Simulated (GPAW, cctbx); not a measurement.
# Reading charge transfer from structure factors

RbBr, Fm-3m (no. 225), a = 7.0100 Å, b = 7.0100 Å, c = 7.0100 Å, α = 90.00°, β = 90.00°, γ = 90.00°.

```
atom  mult.    x  y  z
 Rb1      4    0  0  0
 Br1      4  1/2  0  0
```

The structure was built from the rock-salt structure type, with a starting volume within about 10 % of a database entry's, and then relaxed; it need not be the stable form.

Absolute values of the static structure factors of the conventional cell from DFT (PBE, GPAW) against free spherical atoms, in electrons:

| hkl | d (Å) | free atoms | crystal |
| --- | --- | --- | --- |
| 111 | 4.047 | 6.09 | 5.21 |
| 020 | 3.505 | 249.93 | 250.85 |
| 022 | 2.478 | 227.91 | 227.93 |
| 131 | 2.114 | 6.13 | 6.39 |
| 222 | 2.024 | 212.24 | 212.00 |
| 040 | 1.752 | 200.32 | 200.17 |
| 133 | 1.608 | 5.11 | 5.25 |
| 042 | 1.567 | 190.81 | 190.64 |
| 242 | 1.431 | 182.92 | 182.78 |
| 333 | 1.349 | 4.49 | 4.54 |

**Question.** Which way does charge move, and which reflections show it best?

Project each element's phase sum on the total phase. At low angle |F| should rise if density moves to atoms that scatter in phase and fall if it moves to atoms that scatter against it.

| hkl | Rb in phase | Br in phase | change (e) | (%) |
| --- | --- | --- | --- | --- |
| 111 | +4.0 | -4.0 | -0.88 | -14.4 |
| 020 | +4.0 | +4.0 | +0.92 | +0.4 |
| 022 | +4.0 | +4.0 | +0.02 | 0.0 |
| 131 | +4.0 | -4.0 | +0.26 | +4.3 |
| 222 | +4.0 | +4.0 | -0.24 | -0.1 |
| 040 | +4.0 | +4.0 | -0.15 | -0.1 |
| 133 | +4.0 | -4.0 | +0.15 | +2.9 |
| 042 | +4.0 | +4.0 | -0.16 | -0.1 |

Low-angle reflections that set elements apart and change by more than 0.05 e: 111 and 131. The real-space density gives Voronoi charges Rb +0.28, Br -0.28 e. The signs that these charges predict hold for 111 and fail for 131, so the simple rule can't give the direction here. The reflections see the density near the nuclei and the atoms' change of size and shape; Voronoi cells count what crosses the midplanes.

Wall times of the underlying runs (RbBr), on shared hosts:

| program | run | level | atoms | k-mesh | cutoff | hardware | wall time |
| --- | --- | --- | --- | --- | --- | --- | --- |
| GPAW | relaxation | PBE | 2 | 4×4×4 | 570 eV | 4 MPI ranks of Arm Neoverse N1 | 19 s |
| GPAW | SCF and density | PBE | 2 | 5×5×5 | 450 eV | 4 MPI ranks of Arm Neoverse N1 | 8.9 s |
| cctbx | structure factors | – | – | – | – | 1 thread of Arm Neoverse N1 | 0.51 s |

Each time is that of one step. Some steps read the files of earlier runs, which need not all be listed here.

[Outputs are excerpts: Python notices, other lines and further rows are left out; steps that failed or that the build refused (PBEsol, TPSS) are not shown.]

[Logs are printed without paths, hosts, clocks, repeated set-up lines and the standing remarks that a program may print on its own settings, such as how far it seeks lower states.]
